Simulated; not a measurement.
# SnO (model cell, started as wurtzite): phonons and vibrational spectra, part 3 of 3

How does SnO (model cell, started as wurtzite) vibrate, and is this structure a minimum?

DFT PBEsol, scalar-relativistic, plane waves, PAW.

So far. Step 3 (Relaxing to small forces for the phonons): The largest force component left is 0.37 meV/Å and the pressure is 0.002 GPa, within the tolerances set. The cell now holds 19.49 Å³/atom. Step 4 (Modes at Γ): Before it was imposed, the acoustic sum rule was missed by 4.8e-5 eV/Å² and the charge sum rule by 0.0097 e. Small misses are needed for a sound result but don't prove that mesh and cutoff are converged. The relaxed cell has a = 4.087, c = 5.390 Å (conventional setting).

The structure was built from a prototype and need not be the compound's stable phase.

**5. The dispersion**

Stability and thermal properties need the whole zone. Linear response on a 3×3×2 q mesh gives force constants as far as a supercell of that size would, and the tensors from the zone-centre run are typed in so that the long-range dipole term is interpolated apart.

Contents of input.yaml:

```yaml
crystal:
  lattice:
    - [4.0871304594, 3.0745e-06, 0.0]
    - [-2.0435678923, 3.5395572692, 0.0]
    - [0.0, 0.0, 5.3898076816]
  atoms:
    - { symbol: Sn, position: [0.3333333333, 0.6666666667, -0.0163155363] }
    - { symbol: Sn, position: [0.6666666667, 0.3333333333, 0.4836844637] }
    - { symbol: O, position: [0.3333333333, 0.6666666667, 0.3913155363] }
    - { symbol: O, position: [0.6666666667, 0.3333333333, 0.8913155363] }
kpoints:
  mp_grid: { grid: [9, 9, 4] }
hamiltonian:
  xc: pbesol
scf:
  occupations: { method: fixed }
output:
  eigenvalues: true
phonons:
  method: dfpt
  qmesh: [3, 3, 2]
  temperatures: { t_max: 1000, t_step: 50 }
  qpath:
    path:
      - [[0.0, 0.0, 0.0], [0.5, 0.0, 0.0], [0.33333333, 0.33333333, 0.0], [0.0, 0.0, 0.0], [0.0, 0.0, 0.5], [0.5, 0.0, 0.5], [0.33333333, 0.33333333, 0.5], [0.0, 0.0, 0.5]]
      - [[0.5, 0.0, 0.5], [0.5, 0.0, 0.0]]
      - [[0.33333333, 0.33333333, 0.5], [0.33333333, 0.33333333, 0.0]]
    npoints: 10
  non_analytic_term:
    high_frequency_dielectric_tensor: [[11.383, 0.0, 0.0], [0.0, 11.383, 0.0], [0.0, 0.0, 11.5037]]
    born_effective_charges:
      - { species: Sn, tensor: [[2.3925, 0.0, 0.0], [0.0, 2.3925, 0.0], [0.0, 0.0, 3.1914]] }
      - { species: Sn, tensor: [[2.3925, 0.0, 0.0], [0.0, 2.3925, 0.0], [0.0, 0.0, 3.1914]] }
      - { species: O, tensor: [[-2.3925, 0.0, 0.0], [0.0, -2.3925, 0.0], [0.0, 0.0, -3.1914]] }
      - { species: O, tensor: [[-2.3925, 0.0, 0.0], [0.0, -2.3925, 0.0], [0.0, 0.0, -3.1914]] }
    source: "zone-centre run at this cell"
```

Run with:

```
> dft run input.yaml --threads 4 --pin off --max-ram 7168MiB --backend cpu --events-out ev --progress --plain --runs-dir out
```

Numbers of over 12 decimals in the logs are rounded to 6 here.

Log:

```text
Warning: phonons: the dynamical matrix that this run interpolates holds no multipole term above the dipole-dipole one, and a site of this crystal is no centre of inversion, so its interpolated transverse optical and acoustic branches and sound speeds can stay off near Gamma, and the density of states and the thermodynamics with them. What a run solves at a wave vector of phonons.qpoints, Gamma apart, where the deck admits one, is free of this, and under fd what a larger phonons.supercell samples
[...]
Crystal: 4 atoms, lattice volume = 77.972 Å³
Basis set: ecut = 420 eV, 1555 PW (Γ), exchange–correlation on 60×60×80 points (8 copies of the dense FFT grid, shifted against one another)
Bands: 24, of which v1, the nominal top of the filled ones, is band 20 counted from 1 (19 counted from 0)
Symmetry: 12 space group operations
k-points: 36 of 324 (time reversal used)
[...]
SCF iter   1: F=—  HF=-13019.702978 eV  |F-HF|=—  |Δ(HF+E_count)|=         —  Δρ=2.15e-2  dr2=3.60e-1  ethr=1.77e-3  ⟨swp⟩=5.0  Hψ=3394  notcnv=0  defer=69
[...]
SCF iter  10: F=-13019.632183 eV  HF=-13019.632183 eV  |F-HF|=1.82e-12  |Δ(HF+E_count)|=  8.00e-11  Δρ=6.03e-8  dr2=2.67e-12  ethr=1.00e-12  ⟨swp⟩=7.8  Hψ=5050  notcnv=0
SCF 1 converged in 10 iterations: F = -13019.632183 eV  dr2 = 2.67e-12
[...]
DFPT response loops at q = (0, 0, 0) (fractional): preconditioner auto → Resta (q_TF=auto, 2.441 Å⁻¹)  ε∞=7.3 (no band partly filled); β = 1.00, the filter's whole step (`scf.mixing.beta` (0.50) is not read by the response loops at its default; to damp them type it under 1.00, their step now; it binds the ground state too); Broyden in place of MSR1
[...]
SCF converged after 10 iterations
Free energy (F): -13019.632183 eV
[...]
Internal energy: -13019.632183 eV  (E = F + TS)
E sigma→0 (E₀):  -13019.632183 eV
Fermi energy:    8.443769 eV
[...]
--- Band table (eV; the first three rows and the last of 36) ---
  k-point 0: bands = [... 16 lower, 4.9177, 4.9548, 4.9548, 5.3138, 11.6651, 12.0545, 12.0545, 12.9614]
  k-point 1: bands = [... 16 lower, 4.8395, 4.8395, 5.5388, 5.8087, 11.3794, 12.0474, 12.0474, 12.6824]
  k-point 2: bands = [... 16 lower, 4.5459, 4.5459, 6.2620, 6.2620, 11.7097, 11.7097, 12.2322, 12.2322]
  k-point 35: bands = [... 16 lower, 4.7384, 4.7384, 8.4438, 8.4438, 9.7071, 9.7071, 10.8656, 10.8656]
--- Phonons (Γ-DFPT): 4 representative perturbations + reference (Σ response iterations 13) ---
  ASR residual: 1.455e-5 → 0.000e0 eV/Å²; symmetrization residual: 6.528e-6 eV/Å²
  ASR residual per site (eV/Å²): 1.45e-5 1.45e-5 1.23e-5 1.23e-5
[...]
--- Phonons (arbitrary-q DFPT): 6 irreducible q on the 3×3×2 mesh ---
  q = [0.0000, 0.0000, 0.0000] (star 1, of the zone-centre solve; hermiticity 7.66e-7, symmetrization 3.83e-7): -0.00 0.00 0.00 40.48 40.48 102.97 102.97 123.93 203.96 203.96 249.23 270.67
  q = [0.0000, 0.0000, -0.5000] (star 1, 4 solved perturbations in 412 linear systems a pass and spin channel, the states on 163 of 324 k-point pairs; hermiticity 1.10e-6, symmetrization 1.33e-6): 35.72 35.72 35.72 35.72 96.79 96.79 161.46 161.46 161.46 161.46 354.74 354.74
[...]
sum rule: each row above includes the acoustic sum rule's correction from the zone centre's row sums; it moved no ω² by more than (0.46 cm⁻¹)²
  mesh force constants: q→R imaginary residual 0.00e0; ASR residual 1.455e-5 → 0.000e0 eV/Å²; symmetrization residual 7.105e-15 eV/Å²
  interpolated dispersion: 94 rows × 12 modes
  density of states and harmonic sums: on the 18×18×12 q-mesh, interpolated from the force constants of a 3×3×2 supercell (with the dipole–dipole term of supplied tensors)
  largest difference from the sums on the solved wave vectors: F 5.38e-2 eV, S 6.79e-5 and C_V 1.67e-5 eV/K
  zero-point energy: 0.092269 eV/cell   skipped modes (ω ≤ 0): 587, of them read as no rigid motion or as one in doubt: 584 (2.336e0 modes/cell left out, lowest -286.64 cm⁻¹)   left out of the sums: 1.95e-1 of the cell's modes: C_V's classical limit lies that fraction below 3 k_B per atom; for a crystal, a wire or a layer, F and S can be off by more, and a phonons.interpolated_qmesh denser along its periods is the remedy for the sampling
```

It took 6.4 min on 4 threads of Arm Neoverse V2, shared host; peak memory 1.8 GiB.

Numbers from this step:

```
sum-rule residual before enforcement                    : 1.45e-5 eV/Å²
lowest frequency on the path                            : -286.6 cm⁻¹
highest frequency on the path or at a solved wavevector : 390.5 cm⁻¹
lowest mode on the q mesh (acoustic modes at Γ apart)   : -286.6 cm⁻¹
```

Frequencies (cm⁻¹) solved at each irreducible wavevector; negative means imaginary. Frequencies by wavevector, by row:

| q in reciprocal lattice units | star | mode 1 | mode 2 | mode 3 | mode 4 | mode 10 | mode 11 | mode 12 |
| --- | --- | --- | --- | --- | --- | --- | --- | --- |
| 0 0 0 | 1 | 0 | 0 | 0 | 40.5 | 204 | 249.2 | 270.7 |
| 0 0 -0.5 | 1 | 35.7 | 35.7 | 35.7 | 35.7 | 161.5 | 354.7 | 354.7 |
| 0 0.3333 0 | 6 | -203.6 | -138.9 | -44.3 | 39.5 | 225.3 | 244.3 | 264.8 |
| 0 0.3333 -0.5 | 6 | -135.5 | -135.5 | 63.1 | 63.1 | 160.3 | 337.6 | 337.6 |
| 0.3333 0.3333 0 | 2 | -286.6 | -158.6 | -38.6 | -38.6 | 188.7 | 261.5 | 261.5 |
| 0.3333 0.3333 -0.5 | 2 | -231.1 | -231.1 | 65.7 | 65.7 | 204.1 | 332.6 | 332.6 |

Interpolated from a 3×3×2 q mesh, with the LO-TO term (at Γ the limit along the path; where Γ stands inside the path, tables give the limit on arrival). The phonon branches at the labelled points (cm⁻¹):

| point | branch 1 | branch 2 | branch 3 | branch 4 | branch 9 | branch 10 | branch 11 | branch 12 |
| --- | --- | --- | --- | --- | --- | --- | --- | --- |
| Γ | 0 | 0 | 0 | 40 | 204 | 249 | 271 | 294 |
| halfway | -163 | -105 | -24 | 31 | 156 | 234 | 252 | 269 |
| M | -238 | -165 | -72 | 48 | 150 | 218 | 244 | 259 |
| halfway | -267 | -125 | -117 | 44 | 161 | 216 | 252 | 260 |
| K | -287 | -159 | -39 | -39 | 189 | 189 | 262 | 262 |
| halfway | -190 | -117 | -20 | 34 | 149 | 240 | 244 | 266 |
| Γ | 0 | 0 | 0 | 40 | 204 | 249 | 271 | 294 |
| halfway | 20 | 20 | 42 | 42 | 193 | 193 | 290 | 386 |
| A | 36 | 36 | 36 | 36 | 162 | 162 | 355 | 355 |
| halfway | -90 | -90 | 55 | 55 | 161 | 161 | 341 | 341 |
| L | -174 | -174 | 72 | 72 | 163 | 163 | 336 | 336 |
| halfway | -207 | -207 | 68 | 68 | 187 | 187 | 334 | 334 |
| H | -231 | -231 | 66 | 66 | 204 | 204 | 333 | 333 |
| halfway | -126 | -126 | 60 | 60 | 169 | 169 | 339 | 339 |
| A | 36 | 36 | 36 | 36 | 162 | 162 | 355 | 355 |
| jump to L | -174 | -174 | 72 | 72 | 163 | 163 | 336 | 336 |
| halfway | -222 | -109 | -91 | 66 | 156 | 196 | 295 | 297 |
| M | -238 | -165 | -72 | 48 | 150 | 218 | 244 | 259 |
| jump to H | -231 | -231 | 66 | 66 | 204 | 204 | 333 | 333 |
| halfway | -272 | -183 | 64 | 64 | 200 | 200 | 294 | 294 |
| K | -287 | -159 | -39 | -39 | 189 | 189 | 262 | 262 |

Tetrahedra on a 18×18×12 mesh, mean over bins of 10 cm-1. Interpolated from a 3×3×2 q mesh. Table of phonon density of states by wavenumber; read off at these points:

| wavenumber (cm⁻¹) | phonon density of states (1/cm⁻¹/cell) |
| --- | --- |
| -285 | 7.3e-4 |
| -265 | 0.00405 |
| -245 | 0.00656 |
| -225 | 0.00842 |
| -215 | 0.00832 |
| -195 | 0.00824 |
| -175 | 0.00833 |
| -155 | 0.0103 |
| -135 | 0.0131 |
| -115 | 0.0107 |
| -105 | 0.00937 |
| -85 | 0.0112 |
| -65 | 0.00931 |
| -45 | 0.00766 |
| -25 | 0.00636 |
| -5 | 0.00439 |
| 5 | 0.00453 |
| 25 | 0.0109 |
| 45 | 0.0314 |
| 65 | 0.0556 |
| 85 | 0.0261 |
| 95 | 0.0915 |
| 105 | 0.0911 |
| 115 | 0.0674 |
| 135 | 0.0506 |
| 155 | 0.0385 |
| 175 | 0.0223 |
| 195 | 0.0202 |
| 215 | 0.0212 |
| 225 | 0.00835 |
| 245 | 0.00785 |
| 265 | 0.0248 |
| 285 | 0.0159 |
| 305 | 0.0156 |
| 325 | 0.0227 |
| 335 | 0.0302 |
| 355 | 0.00424 |
| 375 | 0.00101 |
| 395 | 0 |

The partial phonon density of states has structure finer than the step of the table below, so its rows give means over 25 cm⁻¹, whole bins alone (the curve runs from -295 to 412 cm⁻¹). Peaks (cm⁻¹: height): O -126.4: 0.0127, 56.0: 0.00895, 202.8: 0.0195, 265.0: 0.0204, 296.2: 0.0157, 331.7: 0.0258; Sn 64.9: 0.0389, 100.5: 0.0848.

Phonopy on the run's constants, 17x17x11 mesh, Gaussian sigma 5.1 cm-1. Interpolated from a 3×3×2 q mesh. The partial phonon density of states by wavenumber; means over each step; values in 1/cm⁻¹/cell:

| wavenumber (cm⁻¹) | O | Sn |
| --- | --- | --- |
| -275 | 0.00273 | 6.9e-6 |
| -250 | 0.00596 | 2.1e-5 |
| -225 | 0.00827 | 4.5e-5 |
| -200 | 0.00818 | 8.0e-5 |
| -175 | 0.00833 | 1.7e-4 |
| -150 | 0.0101 | 4.7e-4 |
| -125 | 0.0113 | 0.00118 |
| -100 | 0.00884 | 0.00175 |
| -75 | 0.00725 | 0.00271 |
| -50 | 0.00510 | 0.00350 |
| -25 | 0.00274 | 0.00370 |
| 0 | 9.2e-4 | 0.00221 |
| 25 | 0.00323 | 0.0101 |
| 50 | 0.00785 | 0.0262 |
| 75 | 0.00409 | 0.0266 |
| 100 | 0.00663 | 0.0734 |
| 125 | 0.0111 | 0.0443 |
| 150 | 0.0127 | 0.0207 |
| 175 | 0.0152 | 0.00814 |
| 200 | 0.0182 | 0.00337 |
| 225 | 0.00962 | 0.00174 |
| 250 | 0.0115 | 0.00222 |
| 275 | 0.0161 | 0.00231 |
| 300 | 0.0136 | 0.00174 |
| 325 | 0.0207 | 0.00217 |
| 350 | 0.00855 | 9.7e-4 |
| 375 | 0.00109 | 1.4e-4 |

Symmetry leaves 6 wavevectors to solve. The lowest mode among them, the acoustic zeros apart, lies at q = (0.333, 0.333, 0) and is imaginary, 286.6i cm⁻¹, so the energy falls along it.

**6. Isotope substitution, element O, natural mass 15.999 amu**

An isotope changes the mass and not the force constants, so no new electronic calculation is needed; the shifts show which modes move this element.

The same force constants with the mass of O changed from 15.999 to 17.999 u (phonopy, no LO-TO term). Both lists are sorted by frequency; levels can cross, so a row need not hold one and the same mode. Modes under 3 cm⁻¹ are left out. Isotope shifts, by row, the first 40 of 45 rows:

| q | rank | natural mass (cm⁻¹) | changed mass (cm⁻¹) |
| --- | --- | --- | --- |
| 0 0 0 | 4 | 40.48 | 38.8 |
| 0 0 0 | 5 | 40.48 | 38.8 |
| 0 0 0 | 6 | 103 | 101.3 |
| 0 0 0 | 7 | 103 | 101.3 |
| 0 0 0 | 8 | 123.9 | 121.5 |
| 0 0 0 | 9 | 204 | 193.7 |
| 0 0 0 | 10 | 204 | 193.7 |
| 0 0 0 | 11 | 249.2 | 239.8 |
| 0 0 0 | 12 | 270.7 | 257.1 |
| 0 0 -0.5 | 1 | 35.72 | 35.24 |
| 0 0 -0.5 | 2 | 35.72 | 35.24 |
| 0 0 -0.5 | 3 | 35.72 | 35.24 |
| 0 0 -0.5 | 4 | 35.72 | 35.24 |
| 0 0 -0.5 | 5 | 96.79 | 96.02 |
| 0 0 -0.5 | 6 | 96.79 | 96.02 |
| 0 0 -0.5 | 7 | 161.5 | 154.3 |
| 0 0 -0.5 | 8 | 161.5 | 154.3 |
| 0 0 -0.5 | 9 | 161.5 | 154.3 |
| 0 0 -0.5 | 10 | 161.5 | 154.3 |
| 0 0 -0.5 | 11 | 354.7 | 337.1 |
| 0 0 -0.5 | 12 | 354.7 | 337.1 |
| 0 0.3333 0 | 1 | -203.6 | -192 |
| 0 0.3333 0 | 2 | -138.9 | -131.6 |
| 0 0.3333 0 | 3 | -44.34 | -43.21 |
| 0 0.3333 0 | 4 | 39.48 | 39.09 |
| 0 0.3333 0 | 5 | 95.29 | 95.08 |
| 0 0.3333 0 | 6 | 103.4 | 102.6 |
| 0 0.3333 0 | 7 | 116.8 | 116.6 |
| 0 0.3333 0 | 8 | 128.3 | 124.3 |
| 0 0.3333 0 | 9 | 147.6 | 145.6 |
| 0 0.3333 0 | 10 | 225.3 | 214.2 |
| 0 0.3333 0 | 11 | 244.3 | 233.2 |
| 0 0.3333 0 | 12 | 264.8 | 251.6 |
| 0 0.3333 -0.5 | 1 | -135.5 | -128.3 |
| 0 0.3333 -0.5 | 2 | -135.5 | -128.3 |
| 0 0.3333 -0.5 | 3 | 63.13 | 62.55 |
| 0 0.3333 -0.5 | 4 | 63.13 | 62.55 |
| 0 0.3333 -0.5 | 5 | 97.09 | 96.7 |
| 0 0.3333 -0.5 | 6 | 97.09 | 96.7 |
| 0 0.3333 -0.5 | 7 | 130.5 | 128.7 |

A mode of this element alone would shift by -5.72 %. The highest zone-centre frequency without the field goes from 270.7 to 257.1 cm⁻¹ (-5.0 %). The product of the frequency ratios over all optical modes at Γ is 0.718; the product rule, (m/m′)^(3k/2) (M′/M)^(3/2) with k = 2 such atoms and M the mass of the cell, gives 0.718.

**7. Isotope substitution, element Sn, natural mass 118.71 amu**

The same for Sn, from 118.71 to 123.91 u.

The same force constants with the mass of Sn changed from 118.710 to 123.905 u (phonopy, no LO-TO term). Both lists are sorted by frequency; levels can cross, so a row need not hold one and the same mode. Modes under 3 cm⁻¹ are left out. Isotope shifts, by row, the first 40 of 45 rows:

| q | rank | natural mass (cm⁻¹) | changed mass (cm⁻¹) |
| --- | --- | --- | --- |
| 0 0 0 | 4 | 40.48 | 40.22 |
| 0 0 0 | 5 | 40.48 | 40.22 |
| 0 0 0 | 6 | 103 | 101.5 |
| 0 0 0 | 7 | 103 | 101.5 |
| 0 0 0 | 8 | 123.9 | 122.1 |
| 0 0 0 | 9 | 204 | 203.4 |
| 0 0 0 | 10 | 204 | 203.4 |
| 0 0 0 | 11 | 249.2 | 247.6 |
| 0 0 0 | 12 | 270.7 | 270 |
| 0 0 -0.5 | 1 | 35.72 | 35.12 |
| 0 0 -0.5 | 2 | 35.72 | 35.12 |
| 0 0 -0.5 | 3 | 35.72 | 35.12 |
| 0 0 -0.5 | 4 | 35.72 | 35.12 |
| 0 0 -0.5 | 5 | 96.79 | 94.99 |
| 0 0 -0.5 | 6 | 96.79 | 94.99 |
| 0 0 -0.5 | 7 | 161.5 | 160.7 |
| 0 0 -0.5 | 8 | 161.5 | 160.7 |
| 0 0 -0.5 | 9 | 161.5 | 160.7 |
| 0 0 -0.5 | 10 | 161.5 | 160.7 |
| 0 0 -0.5 | 11 | 354.7 | 353.8 |
| 0 0 -0.5 | 12 | 354.7 | 353.8 |
| 0 0.3333 0 | 1 | -203.6 | -203.5 |
| 0 0.3333 0 | 2 | -138.9 | -138.6 |
| 0 0.3333 0 | 3 | -44.34 | -43.8 |
| 0 0.3333 0 | 4 | 39.48 | 38.78 |
| 0 0.3333 0 | 5 | 95.29 | 93.34 |
| 0 0.3333 0 | 6 | 103.4 | 101.5 |
| 0 0.3333 0 | 7 | 116.8 | 114.4 |
| 0 0.3333 0 | 8 | 128.3 | 127 |
| 0 0.3333 0 | 9 | 147.6 | 145.1 |
| 0 0.3333 0 | 10 | 225.3 | 224.7 |
| 0 0.3333 0 | 11 | 244.3 | 243.3 |
| 0 0.3333 0 | 12 | 264.8 | 264.1 |
| 0 0.3333 -0.5 | 1 | -135.5 | -135.3 |
| 0 0.3333 -0.5 | 2 | -135.5 | -135.3 |
| 0 0.3333 -0.5 | 3 | 63.13 | 61.98 |
| 0 0.3333 -0.5 | 4 | 63.13 | 61.98 |
| 0 0.3333 -0.5 | 5 | 97.09 | 95.16 |
| 0 0.3333 -0.5 | 6 | 97.09 | 95.16 |
| 0 0.3333 -0.5 | 7 | 130.5 | 128.3 |

A mode of this element alone would shift by -2.12 %. The highest zone-centre frequency without the field goes from 270.7 to 270.0 cm⁻¹ (-0.3 %). The product of the frequency ratios over all optical modes at Γ is 0.931; the product rule, (m/m′)^(3k/2) (M′/M)^(3/2) with k = 2 such atoms and M the mass of the cell, gives 0.931.

**8. What came out**

```yaml
space_group_after_relaxation_within_0p01_a: P6_3mc
volume_per_atom: 19.5 Å³
gap_on_the_k_mesh: 1.14 eV
highest_optical_mode_at_the_zone_centre_no_lo_to_term: 271 cm⁻¹
top_of_the_zone_centre_spectrum_with_the_field: 391 cm⁻¹
lowest_optical_zone_centre_mode: 40.5 cm⁻¹
mean_high_frequency_dielectric_constant: 11.4
mean_static_dielectric_constant: 23.8
largest_born_charge_third_of_the_trace: 2.66 e
lowest_mode_on_the_q_mesh_acoustic_modes_at_gamma_apart: -287 cm⁻¹
highest_frequency_on_the_path_or_at_a_solved_wavevector: 390 cm⁻¹
imaginary_modes_on_the_3x3x2_q_mesh: yes
```

Modes are clearly imaginary (beyond 10i cm⁻¹) at 4 of the 6 irreducible wavevectors, most at q = (0.333, 0.333, 0) (286.6i cm⁻¹), so this structure is not a minimum of the energy. Without the field, the optical modes at Γ span 40 to 271 cm⁻¹. The highest mode in this list at Γ, 270.7 cm⁻¹, is mostly motion of O (88 % of the kinetic energy). With the macroscopic field of the longitudinal modes the top of the zone-centre spectrum lies at 391 cm⁻¹, against 271 cm⁻¹ without it. Lattice motion raises the mean dielectric constant from 11.42 to 23.78. The strongest infrared line is at 204 cm⁻¹. Averaged over orientations, the strongest Raman line at 532 nm and 300 K is at 271 cm⁻¹, among the modes without the field; their longitudinal partners can be Raman active too. The tensors are the static, non-resonant ones, while 532 nm light (2.33 eV) lies above the computed gap. With the field response the log warns that the k mesh is coarse for the force constants too, so the frequencies may not be converged. The program warns that the interpolation holds no quadrupole term, so branches close to Γ can be off in this crystal. Spin-orbit coupling is left out, which can matter for the heavy elements here. The starting cell was built on a prototype and not taken from a measurement, so the phase need not exist. These are harmonic frequencies at zero temperature: anharmonic shifts, linewidths and thermal expansion are left out.

[Logs are printed without paths, hosts, clocks, repeated set-up lines and the standing remarks that a program may print on its own settings, such as how far it seeks lower states.]

[Hosts, paths, dates, database ids (printed as entryN), source tags and the programs' standing remarks are cut or masked in the printed files.]
